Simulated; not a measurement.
# Pulling apart: 2-atom Pt bridge, between Pt (111) faces with pyramids

Wanted: the geometry, energy and conductance at each step of a pull.

Calculated with an electronic-structure code; DFT PBE, plane waves, PAW; relaxation of a junction, electrodes held but for their tips, in the first sound run; inputs show where later runs differ.

## 1. Starting point

The cell holds 64 atoms: 64 Pt. Its edges and angles: a = 8.422 Å, b = 8.422 Å, c = 27.887 Å, α = 90.0°, β = 90.0°, γ = 60.0°. Electrodes: Pt (111) 3x3 face with a four-atom pyramid; the apex atoms were set 7.579 Å apart. Regions: lower lead, 31 atoms (31 Pt); bridge, 2 atoms (2 Pt); upper lead, 31 atoms (31 Pt). The structure is stacked along c, and the current runs across the ab planes.

## 2. Relaxation of the scattering region, displacement 0 Å

The bridge and the electrodes' tips relax, while 54 atoms stay at the lead's spacing, so that the ends still repeat as a lead.

Input file input.yaml:

```yaml
crystal:
  lattice:
    - [8.4216417639, 0.0, 0.0]
    - [4.210820882, 7.2933557091, 0.0]
    - [0.0, 0.0, 27.8873114261]
  atoms:
    - { symbol: Pt, position: [0.722222222, 0.722222222, 0.0] }
    - { symbol: Pt, position: [0.722222222, 0.055555556, 0.0] }
    - { symbol: Pt, position: [0.722222222, 0.388888889, 0.0] }
    - { symbol: Pt, position: [0.055555556, 0.722222222, 0.0] }
    - { symbol: Pt, position: [0.055555556, 0.055555556, 0.0] }
    - { symbol: Pt, position: [0.055555556, 0.388888889, 0.0] }
    - { symbol: Pt, position: [0.388888889, 0.722222222, 0.0] }
    - { symbol: Pt, position: [0.388888889, 0.055555556, 0.0] }
    - { symbol: Pt, position: [0.388888889, 0.388888889, 0.0] }
    - { symbol: Pt, position: [0.833333333, 0.833333333, 0.082190805] }
    - { symbol: Pt, position: [0.833333333, 0.166666667, 0.082190805] }
    - { symbol: Pt, position: [0.833333333, 0.5, 0.082190805] }
    - { symbol: Pt, position: [0.166666667, 0.833333333, 0.082190805] }
    - { symbol: Pt, position: [0.166666667, 0.166666667, 0.082190805] }
    - { symbol: Pt, position: [0.166666667, 0.5, 0.082190805] }
    - { symbol: Pt, position: [0.5, 0.833333333, 0.082190805] }
    - { symbol: Pt, position: [0.5, 0.166666667, 0.082190805] }
    - { symbol: Pt, position: [0.5, 0.5, 0.082190805] }
    - { symbol: Pt, position: [0.944444444, 0.944444444, 0.16438161] }
    - { symbol: Pt, position: [0.944444444, 0.277777778, 0.16438161] }
    - { symbol: Pt, position: [0.944444444, 0.611111111, 0.16438161] }
    - { symbol: Pt, position: [0.277777778, 0.944444444, 0.16438161] }
    - { symbol: Pt, position: [0.277777778, 0.277777778, 0.16438161] }
    - { symbol: Pt, position: [0.277777778, 0.611111111, 0.16438161] }
    - { symbol: Pt, position: [0.611111111, 0.944444444, 0.16438161] }
    - { symbol: Pt, position: [0.611111111, 0.277777778, 0.16438161] }
    - { symbol: Pt, position: [0.611111111, 0.611111111, 0.16438161] }
    - { symbol: Pt, position: [0.388888889, 0.388888889, 0.246572414] }
    - { symbol: Pt, position: [0.722222222, 0.388888889, 0.246572414] }
    - { symbol: Pt, position: [0.388888889, 0.722222222, 0.246572414] }
    - { symbol: Pt, position: [0.5, 0.5, 0.323009863] }
    - { symbol: Pt, position: [0.511874169, 0.5, 0.413606353] }
    - { symbol: Pt, position: [0.488125831, 0.5, 0.504202843] }
    - { symbol: Pt, position: [0.5, 0.5, 0.594799333] }
    - { symbol: Pt, position: [0.611111111, 0.611111111, 0.671236781] }
    - { symbol: Pt, position: [0.277777778, 0.611111111, 0.671236781] }
    - { symbol: Pt, position: [0.611111111, 0.277777778, 0.671236781] }
    - { symbol: Pt, position: [0.388888889, 0.388888889, 0.753427586] }
    - { symbol: Pt, position: [0.388888889, 0.722222222, 0.753427586] }
    - { symbol: Pt, position: [0.388888889, 0.055555556, 0.753427586] }
    - { symbol: Pt, position: [0.722222222, 0.388888889, 0.753427586] }
    - { symbol: Pt, position: [0.722222222, 0.722222222, 0.753427586] }
    - { symbol: Pt, position: [0.722222222, 0.055555556, 0.753427586] }
    - { symbol: Pt, position: [0.055555556, 0.388888889, 0.753427586] }
    - { symbol: Pt, position: [0.055555556, 0.722222222, 0.753427586] }
    - { symbol: Pt, position: [0.055555556, 0.055555556, 0.753427586] }
    - { symbol: Pt, position: [0.5, 0.5, 0.83561839] }
    - { symbol: Pt, position: [0.5, 0.833333333, 0.83561839] }
    - { symbol: Pt, position: [0.5, 0.166666667, 0.83561839] }
    - { symbol: Pt, position: [0.833333333, 0.5, 0.83561839] }
    - { symbol: Pt, position: [0.833333333, 0.833333333, 0.83561839] }
    - { symbol: Pt, position: [0.833333333, 0.166666667, 0.83561839] }
    - { symbol: Pt, position: [0.166666667, 0.5, 0.83561839] }
    - { symbol: Pt, position: [0.166666667, 0.833333333, 0.83561839] }
    - { symbol: Pt, position: [0.166666667, 0.166666667, 0.83561839] }
    - { symbol: Pt, position: [0.611111111, 0.611111111, 0.917809195] }
    - { symbol: Pt, position: [0.611111111, 0.944444444, 0.917809195] }
    - { symbol: Pt, position: [0.611111111, 0.277777778, 0.917809195] }
    - { symbol: Pt, position: [0.944444444, 0.611111111, 0.917809195] }
    - { symbol: Pt, position: [0.944444444, 0.944444444, 0.917809195] }
    - { symbol: Pt, position: [0.944444444, 0.277777778, 0.917809195] }
    - { symbol: Pt, position: [0.277777778, 0.611111111, 0.917809195] }
    - { symbol: Pt, position: [0.277777778, 0.944444444, 0.917809195] }
    - { symbol: Pt, position: [0.277777778, 0.277777778, 0.917809195] }
kpoints:
  mp_grid: { grid: [2, 2, 1] }
scf:
  occupations: { method: fermi_dirac, width: 0.1 }
hamiltonian:
  xc: pbe
relax:
  constraints:
    - { sites: [0, 1, 2, 3, 4, 5, 6, 7, 8, 9, 10, 11, 12, 13, 14, 15, 16, 17, 18, 19, 20, 21, 22, 23, 24, 25, 26, 37, 38, 39, 40, 41, 42, 43, 44, 45, 46, 47, 48, 49, 50, 51, 52, 53, 54, 55, 56, 57, 58, 59, 60, 61, 62, 63] }
  f_tol: 0.05
  max_steps: 45
```

The run is started by

```bash
$ dft run input.yaml --threads 16 --pin off --max-ram 61440MiB --backend cuda --events-out ev --progress --plain --runs-dir out --max-vram 78GiB
```

Numbers of over 12 decimals in the logs are rounded to 6 here.

The log of the run:

```text
Engine: dft, aarch64-unknown-linux-gnu
Pseudopotentials: kind: paw
Pseudopotential: Pt, paw, valence charge 18, recommended cutoff 420 eV (normal), Pt.paw
Functional definition: PBE
  parameter kappa = 0.804
  parameter beta = 0.066725
  exchange = pbe_x(kappa = kappa, mu = beta*pi^2/3)
  correlation = pbe_c(beta = beta)
[...]
Crystal: 64 atoms, lattice volume = 1712.895 Å³
Basis set: ecut = 420 eV, 33495 PW (Γ), exchange–correlation on 120×120×384 points (8 copies of the dense FFT grid, shifted against one another)
Bands: 692, of which v1, the nominal top of the filled ones, is band 576 counted from 1 (575 counted from 0)
Symmetry: 2 space group operations
Space group: P-1 (ITA 2), of the structure as read, at distance tolerance 1.2e-4 Å
k-points: 4
Non-local potential: Pt, projectors of the file, l = 0: 3, l = 1: 2, l = 2: 2, l = 3: 1
PAW form: soft (Blöchl's): semilocal exchange-correlation on the pseudo side does not see the compensation charge
PAW one-centre angular grid: Pt, 590 points (default); XC on 64 Gauss nodes
Initial density: superposition of atomic densities (neutral atoms: chi_scale 0, normalization atom), corrected by the library's trained network
Initial wavefunctions: pseudopotential atomic-orbital guess
[...]
Functional: x = pbe(κ = 0.804, μ = 0.219515), c = pbe(β = 0.066725)
SCF iter   1: F=—  HF=-801454.881215 eV  |F-HF|=—  |Δ(HF+E_count)|=         —  Δρ=2.41e-2  dr2=2.38e2  ethr=1.77e-3  ⟨swp⟩=6.2  Hψ=10248  notcnv=0  defer=132
preconditioner: auto → LDOS  [metal: Δε(μ)=0.003 eV  Ē_g=7.195 eV  σ=0.100 eV  W_gap=0.01  n_scr=496 (ndim 8)  ℏωp=22.7 eV  f_vac=0.354  D(μ)=93.80/eV (n_scr^D=908)  β→1.0]
SCF iter   2: F=—  HF=-801454.057660 eV  |F-HF|=—  |Δ(HF+E_count)|=   8.24e-1  Δρ=3.31e-2  dr2=1.82e2  ethr=1.77e-3  ⟨swp⟩=2.0  Hψ=3291  notcnv=0  defer=231
[...]
SCF iter  11: F=-801453.115725 eV  HF=-801453.115741 eV  |F-HF|=1.61e-5  |Δ(HF+E_count)|=   1.82e-5  Δρ=1.92e-5  dr2=1.83e-5  ethr=5.43e-9  ⟨swp⟩=3.0  Hψ=9841  notcnv=0
SCF 1 converged in 11 iterations: F = -801453.115725 eV  dr2 = 1.83e-5
  greatest PAW one-centre occupation: 1.000 electrons in one spin orbital (limit 2), on the Pt atom at site 63 (counted from 0), in its partial waves of l = 0
relax step   1: F+E_penalty+E_count = -801453.11572534 eV  Δ(F+E_penalty+E_count) = +0.000e0 eV  max|allowed force component| = 9.267e-1 eV/Å  Δτ_max = 0.0000 Å  (11 SCF iters, dr2 threshold 6.25e-5 eV, accepted)
[...]
SCF iter   1: F=—  HF=-801454.247605 eV  |F-HF|=—  |Δ(HF+E_count)|=         —  Δρ=2.66e-2  dr2=8.10e1  ethr=3.10e-3  ⟨swp⟩=5.0  Hψ=5601  notcnv=0  defer=238
preconditioner: auto → LDOS  [metal: Δε(μ)=0.004 eV  Ē_g=7.302 eV  σ=0.100 eV  W_gap=0.01  n_scr=496 (ndim 8)  ℏωp=22.7 eV  f_vac=0.361  D(μ)=107.32/eV (n_scr^D=1114)  β→1.0]
SCF iter   2: F=—  HF=-801453.239452 eV  |F-HF|=—  |Δ(HF+E_count)|=    1.01e0  Δρ=8.33e-3  dr2=1.41e0  ethr=3.10e-3  ⟨swp⟩=1.8  Hψ=3204  notcnv=0  defer=239
[...]
SCF iter   9: F=-801453.195182 eV  HF=-801453.195220 eV  |F-HF|=3.75e-5  |Δ(HF+E_count)|=   7.74e-6  Δρ=2.91e-5  dr2=4.17e-5  ethr=4.66e-9  ⟨swp⟩=3.0  Hψ=9819  notcnv=0
SCF 2 converged in 9 iterations: F = -801453.195182 eV  dr2 = 4.17e-5
  greatest PAW one-centre occupation: 1.000 electrons in one spin orbital (limit 2), on the Pt atom at site 37 (counted from 0), in its partial waves of l = 0
relax step   2: F+E_penalty+E_count = -801453.19518247 eV  Δ(F+E_penalty+E_count) = -7.946e-2 eV  max|allowed force component| = 1.493e0 eV/Å  Δτ_max = 0.1968 Å  (9 SCF iters, dr2 threshold 5.37e-5 eV, accepted)
[...]
iter 1 solved again at ethr=5.35e-4 eV; its pass at ethr=3.10e-3 eV (dr2=6.17e0 eV) is discarded
[...]
SCF iter   7: F=-801453.529731 eV  HF=-801453.529771 eV  |F-HF|=4.00e-5  |Δ(HF+E_count)|=   9.39e-6  Δρ=4.32e-5  dr2=5.83e-5  ethr=8.68e-9  ⟨swp⟩=3.0  Hψ=9189  notcnv=0
SCF 3 converged in 7 iterations: F = -801453.529731 eV  dr2 = 5.83e-5
relax step   3: F+E_penalty+E_count = -801453.52973116 eV  Δ(F+E_penalty+E_count) = -3.345e-1 eV  max|allowed force component| = 2.210e-1 eV/Å  Δτ_max = 0.0711 Å  (7 SCF iters, dr2 threshold 1.00e-4 eV, accepted)
[...]
relax step   4: F+E_penalty+E_count = -801453.53404262 eV  Δ(F+E_penalty+E_count) = -4.311e-3 eV  max|allowed force component| = 1.113e-1 eV/Å  Δτ_max = 0.1489 Å  (9 SCF iters, dr2 threshold 3.05e-6 eV, accepted)
[...]
relax step   5: F+E_penalty+E_count = -801453.51529609 eV  Δ(F+E_penalty+E_count) = +1.875e-2 eV  max|allowed force component| = 2.028e-1 eV/Å  Δτ_max = 0.1711 Å  (11 SCF iters, rejected (line search))
[...]
SCF 6 converged in 11 iterations: F = -801453.541667 eV  dr2 = 3.02e-8
relax step   6: F+E_penalty+E_count = -801453.54166666 eV  Δ(F+E_penalty+E_count) = -7.624e-3 eV  max|allowed force component| = 2.166e-2 eV/Å  Δτ_max = 0.0856 Å  (11 SCF iters, accepted)
SCF converged after 11 iterations
[...]
- { symbol: Pt, position: [0.055556, 0.055556, 1.7187500294529867e-10] }
    - { symbol: Pt, position: [0.055556, 0.388889, 1.7187500294529867e-10] }
    - { symbol: Pt, position: [0.388888889, 0.722222222, 1.7187500294529867e-10] }
    - { symbol: Pt, position: [0.388888889, 0.055556, 1.7187500294529867e-10] }
    - { symbol: Pt, position: [0.388888889, 0.388889, 1.7187500294529867e-10] }
    - { symbol: Pt, position: [0.833333333, 0.833333, 0.082191] }
    - { symbol: Pt, position: [0.833333333, 0.166667, 0.082191] }
    - { symbol: Pt, position: [0.833333, 0.500000, 0.082191] }
    - { symbol: Pt, position: [0.166667, 0.833333, 0.082191] }
    - { symbol: Pt, position: [0.166667, 0.166667, 0.082191] }
    - { symbol: Pt, position: [0.166667, 0.500000, 0.082191] }
    - { symbol: Pt, position: [0.5, 0.833333, 0.082191] }
    - { symbol: Pt, position: [0.5, 0.166667, 0.082191] }
    - { symbol: Pt, position: [0.5, 0.500000, 0.082191] }
    - { symbol: Pt, position: [0.944444444, 0.944444, 0.164382] }
    - { symbol: Pt, position: [0.944444444, 0.277778, 0.164382] }
    - { symbol: Pt, position: [0.944444, 0.611111111, 0.164382] }
    - { symbol: Pt, position: [0.277778, 0.944444, 0.164382] }
    - { symbol: Pt, position: [0.277778, 0.277778, 0.164382] }
    - { symbol: Pt, position: [0.277778, 0.611111111, 0.164382] }
    - { symbol: Pt, position: [0.611111, 0.944444, 0.164382] }
    - { symbol: Pt, position: [0.611111, 0.277778, 0.164382] }
    - { symbol: Pt, position: [0.611111, 0.611111111, 0.164382] }
    - { symbol: Pt, position: [0.393138, 0.392742, 0.243135] }
    - { symbol: Pt, position: [0.712524, 0.393261, 0.243201] }
    - { symbol: Pt, position: [0.393194, 0.712859, 0.243157] }
    - { symbol: Pt, position: [0.500433, 0.500391, 0.321660] }
    - { symbol: Pt, position: [0.526607, 0.495875, 0.413954] }
    - { symbol: Pt, position: [0.473393, 0.504125, 0.503856] }
    - { symbol: Pt, position: [0.499567, 0.499609, 0.596149] }
    - { symbol: Pt, position: [0.606862, 0.607258, 0.674674] }
    - { symbol: Pt, position: [0.287476, 0.606739, 0.674608] }
    - { symbol: Pt, position: [0.606806, 0.287141, 0.674652] }
    - { symbol: Pt, position: [0.388888889, 0.388889, 0.753428] }
    - { symbol: Pt, position: [0.388888889, 0.722222222, 0.753428] }
    - { symbol: Pt, position: [0.388888889, 0.055556, 0.753428] }
    - { symbol: Pt, position: [0.722222, 0.388889, 0.753428] }
    - { symbol: Pt, position: [0.722222, 0.722222222, 0.753428] }
    - { symbol: Pt, position: [0.722222222, 0.055556, 0.753428] }
    - { symbol: Pt, position: [0.055556, 0.388889, 0.753428] }
[...]
- { symbol: Pt, position: [0.166667, 0.500000, 0.835618] }
    - { symbol: Pt, position: [0.166667, 0.833333, 0.835618] }
    - { symbol: Pt, position: [0.166667, 0.166667, 0.835618] }
    - { symbol: Pt, position: [0.611111, 0.611111111, 0.917809] }
    - { symbol: Pt, position: [0.611111, 0.944444, 0.917809] }
    - { symbol: Pt, position: [0.611111, 0.277778, 0.917809] }
    - { symbol: Pt, position: [0.944444, 0.611111111, 0.917809] }
    - { symbol: Pt, position: [0.944444444, 0.944444, 0.917809] }
    - { symbol: Pt, position: [0.944444444, 0.277778, 0.917809] }
    - { symbol: Pt, position: [0.277778, 0.611111111, 0.917809] }
    - { symbol: Pt, position: [0.277778, 0.944444, 0.917809] }
    - { symbol: Pt, position: [0.277778, 0.277778, 0.917809] }
```

Elapsed: 8 s, on 1 × NVIDIA GB200 with 16 threads of Arm Neoverse V2, shared host; peak memory 1.6 GiB; 24 s of CPU time.

The steps of the relaxation:

```
step  energy less that of the first step (eV)  largest force component (eV/Å)
   1                                   0.0000                          0.9267
   2                                  -0.0795                          1.4935
   3                                  -0.4140                          0.2210
   4                                  -0.4183                          0.1113
   5                                  -0.3996                          0.2028
   6                                  -0.4259                          0.0217
```

Relaxation step 5 was tried and not accepted.

Forces are held to the 2 operations that the run works with; a distortion that breaks them can't arise in this run.

The atoms that moved most (Å):

```csv
atom,dx,dy,dz,length
Pt36,0.063,-0.032,0.094,0.118
Pt29,-0.063,0.032,-0.094,0.118
Pt37,0.003,0.068,0.095,0.117
Pt30,-0.003,-0.068,-0.095,0.117
Pt35,-0.052,-0.028,0.096,0.113
Pt28,0.052,0.028,-0.096,0.113
Pt33,-0.107,0.030,-0.010,0.111
Pt32,0.107,-0.030,0.010,0.111
```

This step gave:

```
energy at zero smearing : -801451.7410 eV
```

The largest force component on a free atom ends at 0.022 eV/Å, under the limit of 0.05. The apex atoms end 7.65 Å apart, and their nearest bridge atoms lie at 2.58 Å (Pt–Pt) and 2.58 Å (Pt–Pt).

(Part 1 of 7 ends here.)

[Logs are printed without paths, hosts, clocks, repeated set-up lines and the standing remarks that a program may print on its own settings, such as how far it seeks lower states.]

[Hosts, paths, dates, database ids (printed as entryN), source tags and the programs' standing remarks are cut or masked in the printed files.]
